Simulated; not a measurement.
# Stack of 2H-TiI2 under honeycomb AsSb, unshifted in a perpendicular field, part 3 of 3

Aim: how the stack of 2H-TiI2 under honeycomb AsSb, unshifted screens a field along its normal, and what the field does to its bands. A positive field points along +c.

Plane-wave DFT, PBE-D4, built-in PAW (the session's first sound run).

So far, gap, the smaller of path and mesh (eV): step 3 (single point, field 0, start network) 0.346; step 5 (field -0.1 V/Å) 0.288; step 6 (field 0.2 V/Å) 0.472; step 7 (field -0.2 V/Å) 0.236; step 8 (field 0.35 V/Å) 0.565.

## 9. Response, atoms held

This step: plane-wave DFT, PBE-D4, built-in PAW; response to a field along the normal, atoms held.

The dipoles give the slope, and the difference of two potentials shows where the field is screened.

Numbers from this step:

```
equivalent conductor thickness p/(ε₀AE) : 10.32 Å
distance between the outer atoms        : 8.526 Å
```

The dipole of the cell by applied field:

```csv
applied field (V/Å),dipole of the cell (e·Å)
-0.200,-0.173
-0.100,-0.103
0.000,-0.0329
0.100,0.0367
0.200,0.106
0.350,0.210
```

Local field over the applied field, running mean. From the potentials at -0.1 and 0.1 V/Å; running mean over 2.5 Å. The local field over applied field by z:

z (Å), local field over applied field and a bar:
```
      4.5      0.997 ##############################
      5.0      0.993 ##############################
      5.5      0.980 #############################
      6.0      0.949 #############################
      6.5      0.879 ##########################
      7.0      0.753 #######################
      7.5      0.590 ##################
      8.0      0.414 ############
      8.5      0.250 #######
      9.0      0.134 ####
      9.5      0.090 ##
     10.0      0.079 ##
     10.5      0.078 ##
     11.0      0.076 ##
     11.5      0.067 ##
     12.0      0.059 #
     12.5      0.074 ##
     13.0      0.119 ###
     13.5      0.172 #####
     14.0      0.200 ######
     14.5      0.197 ######
     15.0      0.163 ####
     15.5      0.101 ###
     16.0      0.043 #
     16.5      0.017 
     17.0      0.030 
     17.5      0.100 ###
     18.0      0.236 #######
     18.5      0.407 ############
     19.0      0.586 #################
     19.5      0.752 ######################
     20.0      0.876 ##########################
     20.5      0.946 ############################
     21.0      0.978 #############################
     21.5      0.991 ##############################
     22.0      0.997 ##############################
```

Electrons, planar mean, per unit field. Induced electron density against z:

```csv
z (Å),induced electron density (e/Å³ per V/Å)
4.5,1.2e-5
5.0,3.3e-5
5.5,9.1e-5
6.0,2.5e-4
6.5,6.3e-4
7.0,0.00150
7.5,0.00291
8.0,0.00318
8.5,0.00124
9.0,9.9e-4
9.5,4.9e-5
10.0,-0.00123
10.5,-6.5e-5
11.0,4.7e-4
11.5,8.9e-4
12.0,-1.9e-6
12.5,-4.9e-4
13.0,-7.6e-4
13.5,-0.00133
14.0,-6.7e-4
14.5,8.4e-4
15.0,0.00134
15.5,6.1e-4
16.0,8.0e-4
16.5,2.5e-4
17.0,-5.2e-4
17.5,-8.2e-4
18.0,-0.00155
18.5,-0.00331
19.0,-0.00275
19.5,-0.00146
20.0,-6.5e-4
20.5,-2.7e-4
21.0,-1.1e-4
21.5,-4.0e-5
22.0,-1.4e-5
```

The smaller of the gaps on the path and on the k-mesh, counted as 0 under 0.03 eV. The gap by applied field:

```csv
applied field (V/Å),gap (eV)
-0.200,0.236
-0.100,0.288
0.000,0.346
0.100,0.409
0.200,0.472
0.350,0.565
```

By hand: between -0.1 and 0.1 V/Å the dipole changes by 0.1395 e·Å, a slope of 0.6977 e·Å²/V. A perfect conductor of thickness t has p = ε₀AEt, so t = 180.95 × 0.6977 / 12.239 = 10.32 Å (e/ε₀ = 180.95 V·Å, A in Å²).

The induced dipole is that of a conductor 10.32 Å thick.

## 10. With spin-orbit coupling

This step: plane-wave DFT, PBE, fully relativistic PAW with spin-orbit coupling.

Heavy atoms split their bands by spin-orbit coupling, so this run uses fully relativistic files and two-component states.

input.yaml reads:

```yaml
crystal:
  lattice:
    - [3.7593219616, 0.0, 0.0]
    - [-1.8796609808, 3.2556683197, 0.0]
    - [0.0, 0.0, 26.5262004306]
  atoms:
    - { symbol: I, position: [0.3333333333, 0.6666666667, 0.3392871898] }
    - { symbol: Ti, position: [0.0, 0.0, 0.4069447228] }
    - { symbol: I, position: [0.3333333333, 0.6666666667, 0.4744707022] }
    - { symbol: Sb, position: [0.6666666667, 0.3333333333, 0.6026938195] }
    - { symbol: As, position: [0.3333333333, 0.6666666667, 0.6607128102] }
kpoints:
  mp_grid: { grid: [12, 12, 1] }
  band_path:
    path: [[0, 0, 0], [0.5, 0, 0], [0.33333333, 0.33333333, 0], [0, 0, 0]]
    npoints: 16
hamiltonian:
  xc: pbe
  pseudopotentials: { kind: paw_fr }
magnetization:
  noncollinear: true
  spin_orbit: true
scf:
  occupations: { method: fermi_dirac, width: 0.05 }
  convergence: { dr2_threshold: 1.0e-09 }
efield:
  axis: 3
  dipole_correction: true
  ramp_position: 0.97
  ramp_width: 0.06
  amplitude: 0
output:
  write_potential: true
  write_density: true
  volumetric_format: npy
```

On the command line:

```sh
> dft run input.yaml --threads 4 --pin off --max-ram 6144MiB --backend cpu --events-out ev --progress --plain --runs-dir out
```

Numbers of over 12 decimals in the logs are rounded to 6 here.

The program printed:

```text
[...]
non-collinear run that drives no moment, with spin-orbit: no starting moment large enough to seed its density (crystal.atoms[].spin), no starting occupations that ask for one, no magnetisation constraint and no magnetic field, so the semilocal B_xc is pinned to zero
Crystal: 5 atoms, lattice volume = 324.657 Å³
Basis set: ecut = 420 eV, 6389 PW (Γ)
Bands: 92, of which v1, the nominal top of the filled ones, is band 76 counted from 1 (75 counted from 0)
Symmetry: 6 space group operations + 6 with time reversal
[...]
k-points: 19 of 144 (time reversal used)
Projection manifold: j_resolved (fully-relativistic pseudo-atomic orbitals)
[...]
SCF iter   1: F=—  HF=-28877.215777 eV  |F-HF|=—  |Δ(HF+E_count)|=         —  Δρ=1.87e-2  dr2=4.02e0  dr2_m=0.00e0 (ungated)  ethr=3.10e-3  |M|=0.00e0 ∫|m|=0.00e0 μB  |m|>n=0.0e0 m-floor=0.0e0 τ_xc=0.0e0  β_m=0.30  p=0.000 e·Å  D=3.78e-7 V/Å  ΔV_dip=-0.00 eV  dr2_dipole=2.49e-2  V_vac-E_F(+/−)=5.12/5.12 eV  ⟨swp⟩=12.3  Hψ=9543  notcnv=0  defer=9
[...]
spin=Noncollinear: Resta preconditioning applied to the charge; magnetization (m_x, m_y, m_z) channels mix plain (no charge-response kernel on spin).
SCF iter   2: F=—  HF=-28876.738400 eV  |F-HF|=—  |Δ(HF+E_count)|=   4.77e-1  Δρ=1.27e-2  dr2=5.30e-1  dr2_m=0.00e0 (ungated)  ethr=3.10e-3  |M|=0.00e0 ∫|m|=0.00e0 μB  |m|>n=0.0e0 m-floor=0.0e0 τ_xc=0.0e0  β_m=0.50  p=-0.032 e·Å  D=-1.80e-2 V/Å  ΔV_dip=0.48 eV  dr2_dipole=2.87e-3  V_vac-E_F(+/−)=4.53/4.05 eV  ⟨swp⟩=3.1  Hψ=2679  notcnv=0  defer=56
[...]
spin=Noncollinear: LDOS preconditioning applied to the charge; magnetization (m_x, m_y, m_z) channels mix plain (no charge-response kernel on spin).
SCF iter   3: F=—  HF=-28876.645590 eV  |F-HF|=—  |Δ(HF+E_count)|=   9.28e-2  Δρ=5.75e-3  dr2=9.47e-2  dr2_m=0.00e0 (ungated)  ethr=6.98e-4  |M|=0.00e0 ∫|m|=0.00e0 μB  |m|>n=0.0e0 m-floor=0.0e0 τ_xc=0.0e0  β_m=0.59  p=-0.048 e·Å  D=-2.70e-2 V/Å  ΔV_dip=0.72 eV  dr2_dipole=1.99e-3  V_vac-E_F(+/−)=4.19/3.48 eV  ⟨swp⟩=3.0  Hψ=4271  notcnv=0  defer=60
[...]
SCF iter  12: F=-28876.634060 eV  HF=-28876.634060 eV  |F-HF|=2.18e-11  |Δ(HF+E_count)|=   1.38e-9  Δρ=1.78e-7  dr2=6.40e-11  dr2_m=0.00e0 (ungated)  ethr=1.32e-12  |M|=0.00e0 ∫|m|=0.00e0 μB  |m|>n=0.0e0 m-floor=0.0e0 τ_xc=0.0e0  p=-0.033 e·Å  D=-1.85e-2 V/Å  ΔV_dip=0.49 eV  dr2_dipole=2.02e-12  V_vac-E_F(+/−)=4.01/3.51 eV  ⟨swp⟩=14.0  Hψ=6545  notcnv=0
SCF 1 converged in 12 iterations: F = -28876.634060 eV  dr2 = 6.40e-11
[...]
SCF converged after 12 iterations
Magnetization: |M| = 0.0000 μB,  M = (+0.0000, +0.0000, +0.0000) μB
Absolute magnetization: 0.0000 μB (∫|m|)
  site 0: m = (+0.0000, +0.0000, +0.0000) μB, |m| = 0.0000 μB  (R = 1.16 Å)
  site 1: m = (+0.0000, +0.0000, +0.0000) μB, |m| = 0.0000 μB  (R = 1.16 Å)
  site 2: m = (+0.0000, +0.0000, +0.0000) μB, |m| = 0.0000 μB  (R = 1.16 Å)
  site 3: m = (+0.0000, +0.0000, +0.0000) μB, |m| = 0.0000 μB  (R = 1.10 Å)
  site 4: m = (+0.0000, +0.0000, +0.0000) μB, |m| = 0.0000 μB  (R = 1.10 Å)
Free energy (F): -28876.634060 eV
[...]
Internal energy: -28876.632802 eV  (E = F + TS)
E sigma→0 (E₀):  -28876.633431 eV
Entropy (-TS):   -0.001258 eV (-0.252 meV/atom)
Fermi energy:    2.337350 eV
Dipole field:    D = -0.018537 V/Å  (p = -0.033258 e·Å, saw-weighted, corrected)
Work function:   Φ+ = 4.0051 eV   Φ− = 3.5134 eV
[...]
--- Band table (eV; the first three rows and the last of 19) ---
  k-point 0: bands = [... 72 lower, 1.5000, 1.5000, 2.0441, 2.0441, 3.0464, 3.0464, 3.1145, 3.1145, ... 12 higher]
  k-point 1: bands = [... 72 lower, 1.1699, 1.1906, 2.0241, 2.0364, 3.0389, 3.0422, 3.0783, 3.0943, ... 12 higher]
  k-point 2: bands = [... 72 lower, 0.8229, 0.8301, 1.8947, 1.9000, 2.9805, 2.9822, 3.0937, 3.1009, ... 12 higher]
  k-point 18: bands = [... 72 lower, -0.7362, -0.6658, 2.1491, 2.2335, 2.5153, 2.5791, 2.8571, 2.8758, ... 12 higher]
```

Run time: 2.8 min. Hardware: 4 threads of Intel Xeon Platinum 8175M at 2.50GHz (Skylake/Cascade Lake), shared host; peak memory 3 GiB; 11 min of CPU time.

Numbers from this step:

- energy at zero smearing: -28876.6334 eV
- dipole along the normal: -0.03326 e·Å
- gap along the path: 0.2692 eV
- smallest direct gap along the path: 0.2818 eV
- step between the vacuum levels: 0.4917 eV
- ionisation energy, upper face: 4.109 eV
- electron affinity, upper face: 3.840 eV
- ionisation energy, lower face: 3.617 eV
- gap, the smaller of path and mesh: 0.2679 eV

The electronic bands at the labelled points (eV, zero at the Fermi level of the run, which the smearing sets inside the gap):

```csv
point,band 73,band 74,band 75,band 76,band 77,band 78,band 79,band 80
Γ,-0.84,-0.84,-0.29,-0.29,0.71,0.71,0.78,0.78
halfway,-1.70,-1.65,-0.66,-0.65,0.34,0.38,0.72,0.73
M,-2.70,-2.70,-0.97,-0.97,0.52,0.52,0.89,0.89
halfway,-2.86,-2.84,-0.56,-0.50,0.71,0.74,0.80,0.82
K,-3.07,-3.00,-0.19,-0.10,0.18,0.24,0.52,0.54
halfway,-1.74,-1.69,-0.62,-0.59,0.56,0.60,0.82,0.85
Γ,-0.84,-0.84,-0.29,-0.29,0.71,0.71,0.78,0.78
```

The gap is 0.27 eV, with the valence edge 4.11 eV and the conduction edge 3.84 eV under the upper vacuum level.

## 11. With spin-orbit coupling, field 0.1 V/Å

The same in a field along the normal.

input.yaml: that of step 10 with these lines changed.

```diff
@@ -13,5 +13,3 @@
   mp_grid: { grid: [12, 12, 1] }
-  band_path:
-    path: [[0, 0, 0], [0.5, 0, 0], [0.33333333, 0.33333333, 0], [0, 0, 0]]
-    npoints: 16
+  band_path: { path: [[0, 0, 0], [0.12, 0, 0]], npoints: 24 }
 hamiltonian:
@@ -28,5 +26,5 @@
   dipole_correction: true
-  ramp_position: 0.97
-  ramp_width: 0.06
-  amplitude: 0
+  ramp_position: 0.9582
+  ramp_width: 0.0762
+  amplitude: 0.1
 output:
```

The program printed:

```text
[...]
Crystal: 5 atoms, lattice volume = 324.657 Å³
Basis set: ecut = 420 eV, 6389 PW (Γ)
Bands: 92, of which v1, the nominal top of the filled ones, is band 76 counted from 1 (75 counted from 0)
Symmetry: 6 space group operations + 6 with time reversal
[...]
k-points: 19 of 144 (time reversal used)
[...]
k-point 0: bands = [... 72 lower, 1.5456, 1.5456, 2.0289, 2.0289, 3.0279, 3.0279, 3.0961, 3.0961, ... 12 higher]
  k-point 1: bands = [... 72 lower, 1.2157, 1.2349, 2.0070, 2.0206, 3.0209, 3.0231, 3.0546, 3.0809, ... 12 higher]
  k-point 2: bands = [... 72 lower, 0.8666, 0.8733, 1.8765, 1.8827, 2.9635, 2.9641, 3.0721, 3.0962, ... 12 higher]
  k-point 18: bands = [... 72 lower, -0.6955, -0.6243, 2.1308, 2.2152, 2.5612, 2.6242, 2.8387, 2.8573, ... 12 higher]
[key lines of the parts left out:]
SCF converged after 12 iterations
Magnetization: |M| = 0.0000 μB,  M = (+0.0000, +0.0000, +0.0000) μB
Free energy (F): -28876.634228 eV
Fermi energy:    2.350030 eV
Dipole field:    D = 0.020368 V/Å  (p = 0.036543 e·Å, saw-weighted, corrected)
```

Elapsed: 2.3 min, on 4 threads; peak memory 3 GiB; 9 min of CPU time.

This step gave:

```
energy at zero smearing            : -28876.6338 eV
dipole along the normal            : 0.03654 e·Å
gap along the path                 : 0.9531 eV
smallest direct gap along the path : 0.9903 eV
gap, the smaller of path and mesh  : 0.3290 eV
```

The dipole is 0.0365 e·Å, and the gap 0.329 eV.

## 12. Spin splitting near the zone centre

This step: plane-wave DFT, PBE, fully relativistic PAW with spin-orbit coupling; spin splitting near the zone centre.

Levels that meet at the zone centre are followed outwards; a split that grows in proportion to k gives the Rashba parameter as ΔE/2k.

Numbers from this step:

```yaml
largest_split_over_2k_that_stays_linear_in_k: 0.4992 eV Å
```

Groups of levels that meet at the zone centre and whose split, tested at two k, grows in proportion to k or stays under 1 meV; groups that fail this test are left out. Spin splitting, by row:

```csv
level at the first point (eV from the Fermi level),states,split at k = 0.029 1/A (eV),split over 2k (eV Å)
-2.101,2,0,0
-1.789,2,0.0125,0.2159
-1.099,2,0.0259,0.4473
-0.3211,2,0.0063,0.1088
0.8818,2,0,0
0.9846,2,5.00e-4,0
1.083,2,0.0289,0.4992
2.486,2,0.01,0.1727
```

## 13. Varying the input: scf.n_extra_bands = 4

This step: plane-wave DFT, PBE-D4, built-in PAW.

A run with a changed input: it repeats the earlier run at 0.1 V/Å with scf.n_extra_bands to 4.

input.yaml, the sections that differ from step 11:

```yaml
kpoints:
  mp_grid: { grid: [12, 12, 1] }
  band_path:
    path: [[0, 0, 0], [0.5, 0, 0], [0.33333333, 0.33333333, 0], [0, 0, 0]]
    npoints: 16
hamiltonian:
  xc: pbe
  dispersion: d4
scf:
  occupations: { method: fermi_dirac, width: 0.05 }
  convergence: { dr2_threshold: 1.0e-10 }
  n_extra_bands: 4
# crystal, efield, output: as in step 11
# magnetization: removed
```

The program printed:

```text
[...]
Crystal: 5 atoms, lattice volume = 324.657 Å³
Basis set: ecut = 420 eV, 6389 PW (Γ)
Bands: 42, of which v1, the nominal top of the filled ones, is band 38 counted from 1 (37 counted from 0)
Symmetry: 6 space group operations
[...]
k-points: 19 of 144 (time reversal used)
[...]
SCF iter   1: F=—  HF=-28870.152140 eV  |F-HF|=—  |Δ(HF+E_count)|=         —  Δρ=1.86e-2  dr2=3.99e0  ethr=3.10e-3  p=0.074 e·Å  D=4.12e-2 V/Å  ΔV_dip=-1.09 eV  dr2_dipole=3.60e-2  V_vac-E_F(+/−)=5.73/4.44 eV  ⟨swp⟩=8.9  Hψ=3537  notcnv=0
[...]
SCF iter  15: F=-28869.583288 eV  HF=-28869.583288 eV  |F-HF|=7.28e-12  |Δ(HF+E_count)|=  4.00e-11  Δρ=4.54e-8  dr2=3.89e-11  ethr=1.00e-12  p=0.037 e·Å  D=2.04e-2 V/Å  ΔV_dip=-0.54 eV  dr2_dipole=4.35e-13  V_vac-E_F(+/−)=4.65/2.80 eV  ⟨swp⟩=2.6  Hψ=1618  notcnv=0
SCF 1 converged in 15 iterations: F = -28869.583288 eV  dr2 = 3.89e-11
[...]
SCF converged after 15 iterations
Free energy (F): -28869.583288 eV
[...]
Internal energy: -28869.582641 eV  (E = F + TS)
E sigma→0 (E₀):  -28869.582964 eV
Entropy (-TS):   -0.000647 eV (-0.129 meV/atom)
Fermi energy:    2.339911 eV
Dipole field:    D = 0.020439 V/Å  (p = 0.036672 e·Å, saw-weighted, corrected)
Work function:   not extracted (applied field tilts the vacuum); planar V_es + V_field profile in the machine report
[...]
--- Band table (eV; the first three rows and the last of 19) ---
  k-point 0: bands = [... 34 lower, 0.6236, 1.3714, 1.3714, 2.0122, 3.1151, 3.1151, 3.1973, 3.1973]
  k-point 1: bands = [... 34 lower, 0.5445, 0.6740, 1.1770, 1.9982, 3.0668, 3.1052, 3.1577, 3.2051]
  k-point 2: bands = [... 34 lower, -0.4650, 0.7119, 0.7421, 1.8660, 2.9822, 3.0829, 3.0872, 3.4076]
  k-point 18: bands = [... 34 lower, -1.2950, -0.7689, -0.6674, 2.1606, 2.5915, 2.8355, 3.3789, 3.5856]
```

Elapsed: 25 s, on 4 threads; peak memory 0.89 GiB; 95 s of CPU time.

This step gave:

* energy at zero smearing: -28869.5830 eV
* dipole along the normal: 0.03667 e·Å
* gap along the path: 0.4088 eV
* smallest direct gap along the path: 0.4308 eV
* gap, the smaller of path and mesh: 0.4086 eV

Electronic bands along the path, in eV, zero at the Fermi level of the run, which the smearing sets inside the gap:

```csv
point,band 35,band 36,band 37,band 38,band 39,band 40,band 41,band 42
Γ,-1.72,-0.97,-0.97,-0.33,0.78,0.78,0.86,0.86
halfway,-3.09,-2.06,-1.68,-0.69,0.39,0.72,0.73,1.00
M,-3.30,-2.87,-2.76,-1.00,0.57,0.86,0.97,1.37
halfway,-3.70,-3.21,-2.83,-0.56,0.72,0.82,1.10,1.24
K,-3.63,-3.11,-3.01,-0.18,0.25,0.50,1.04,1.25
halfway,-3.30,-3.13,-1.68,-0.64,0.55,0.81,0.84,1.31
Γ,-1.72,-0.97,-0.97,-0.33,0.78,0.78,0.86,0.86
```

```csv
quantity,this run,earlier run,difference
dipole along the normal (e·Å),0.03667,0.03667,4.1e-6
gap along the path (eV),0.4088,0.4088,6.0e-6
smallest direct gap along the path (eV),0.4308,0.4308,7.0e-6
```

Nothing in the table moves by 0.01 in its unit (for the dipole 0.5 % and 5e-5 e·Å).

## 14. A changed input

An input spoilt on purpose, to show how the run answers: it repeats the earlier run at 0.1 V/Å with efield.amplitude from 0.1 to 5.0, and scf.max_iter set to 80.

input.yaml: that of step 13 with these lines changed.

```diff
@@ -22,3 +22,3 @@
   convergence: { dr2_threshold: 1.0e-10 }
-  n_extra_bands: 4
+  max_iter: 80
 efield:
@@ -28,3 +28,3 @@
   ramp_width: 0.0762
-  amplitude: 0.1
+  amplitude: 5.0
 output:
```

The program printed:

```text
[...]
Crystal: 5 atoms, lattice volume = 324.657 Å³
Basis set: ecut = 420 eV, 6389 PW (Γ)
Bands: 46, of which v1, the nominal top of the filled ones, is band 38 counted from 1 (37 counted from 0)
Symmetry: 6 space group operations
[...]
k-points: 19 of 144 (time reversal used)
[...]
SCF iter   1: F=—  HF=-28880.599459 eV  |F-HF|=—  |Δ(HF+E_count)|=         —  Δρ=2.25e-2  dr2=1.37e1  ethr=3.10e-3  p=4.099 e·Å  D=2.28e0 V/Å  ΔV_dip=-60.60 eV  dr2_dipole=4.47e0  V_vac-E_F(+/−)=36.88/1.73 eV  ⟨swp⟩=18.1  Hψ=5801  notcnv=0
[...]
SCF iter  19: F=-28878.641161 eV  HF=-28878.641161 eV  |F-HF|=2.18e-11  |Δ(HF+E_count)|=  1.09e-10  Δρ=5.90e-8  dr2=1.82e-11  ethr=1.00e-12  p=3.818 e·Å  D=2.13e0 V/Å  ΔV_dip=-56.45 eV  dr2_dipole=2.71e-13  V_vac-E_F(+/−)=36.81/-2.04 eV  ⟨swp⟩=18.3  Hψ=4365  notcnv=0
WARN: efield: at this solve's end the planar-averaged density reaches 1.01e-2 e/Å³ inside the ramp window [0.9205, 0.2229] (bound 1e-5 e/Å³); the window's nearer edge stands 3.09 Å from this solve's nearest atom along the axis. Its free energy, forces, stress, dipole, levels and responses can be off, and this figure does not tell by how much. The cell may have no vacuum along `efield.axis`. A short vacuum, a low `basis.ecutwfc` or `basis.ecutrho_ratio` and negative occupations (`scf.occupations.method`) can put density there. See the manual's quickstart, § The vacuum guard
SCF 1 converged in 19 iterations: F = -28878.641161 eV  dr2 = 1.82e-11
[...]
SCF converged after 19 iterations
Free energy (F): -28878.641161 eV
[...]
Internal energy: -28878.616154 eV  (E = F + TS)
E sigma→0 (E₀):  -28878.628657 eV
Entropy (-TS):   -0.025007 eV (-5.001 meV/atom)
Fermi energy:    0.260811 eV
Dipole field:    D = 2.127916 V/Å  (p = 3.817838 e·Å, saw-weighted, corrected)
Work function:   not extracted (applied field tilts the vacuum); planar V_es + V_field profile in the machine report
[...]
Vacuum region:   at the solve's end the planar-averaged density reaches 1.01e-2 e/Å³ inside the ramp window [0.9205, 0.2229] (bound 1e-5 e/Å³)
[...]
--- Band table (eV; the first three rows and the last of 19) ---
  k-point 0: bands = [... 34 lower, -0.5688, 0.2342, 0.4147, 0.4993, 0.4993, 1.0906, 1.0906, 1.2192, ... 4 higher]
  k-point 1: bands = [... 34 lower, -0.5608, -0.2219, 0.2362, 0.3053, 0.3351, 1.1054, 1.1352, 1.2157, ... 4 higher]
  k-point 2: bands = [... 34 lower, -1.5239, -0.3500, -0.1294, 0.1408, 0.2539, 1.0916, 1.2311, 1.2414, ... 4 higher]
  k-point 18: bands = [... 34 lower, -3.1692, -1.5477, -1.5367, 0.1664, 0.8319, 1.3372, 1.5992, 1.8614, ... 4 higher]
```

Wall time 39 s (4 threads); peak memory 0.92 GiB; 2.5 min of CPU time.

```csv
quantity,this run,earlier run,difference
dipole along the normal (e·Å),3.818,0.03667,3.8
```

The applied field differs between the two, so the dipoles differ in any case.

In so strong a field the program warns of density in the ramp of the sawtooth; these numbers are not the system's.

## 15. Summary of results

| Item | Value |
| --- | --- |
| gap without field | 0.346 eV |
| ionisation energy, upper face | 4.16 eV |
| electron affinity, upper face | 3.82 eV |
| step between the vacuum levels | 0.486 eV |
| equivalent conductor thickness, atoms held | 10.3 Å |
| largest split over 2k that stays linear in k at 0.1 V/Å | 0.499 eV Å |

In words: The induced dipole equals that of a perfect conductor 10.32 Å thick, while the outer atoms lie 8.53 Å apart; an out-of-plane ε follows only once a thickness t is chosen, by 1 − 1/ε = 10.32 Å / t. The two faces differ: the vacuum level above lies 0.49 eV higher than the one below. The gap goes from 0.35 eV to 0.56 eV at 0.35 V/Å. With the field reversed the gap is 0.24 eV at -0.2 V/Å. Semilocal functionals give gaps that are too small, and excitons are not included. The field series itself is without spin-orbit coupling.

[Logs are printed without paths, hosts, clocks, repeated set-up lines and the standing remarks that a program may print on its own settings, such as how far it seeks lower states.]

[Hosts, paths, dates, database ids (printed as entryN), source tags and the programs' standing remarks are cut or masked in the printed files.]

[Maps of the electrostatic potential energy from the program leave out the sawtooth potential of an applied field or a dipole correction, so their vacuum need not be flat; planar profiles and work functions include it.]
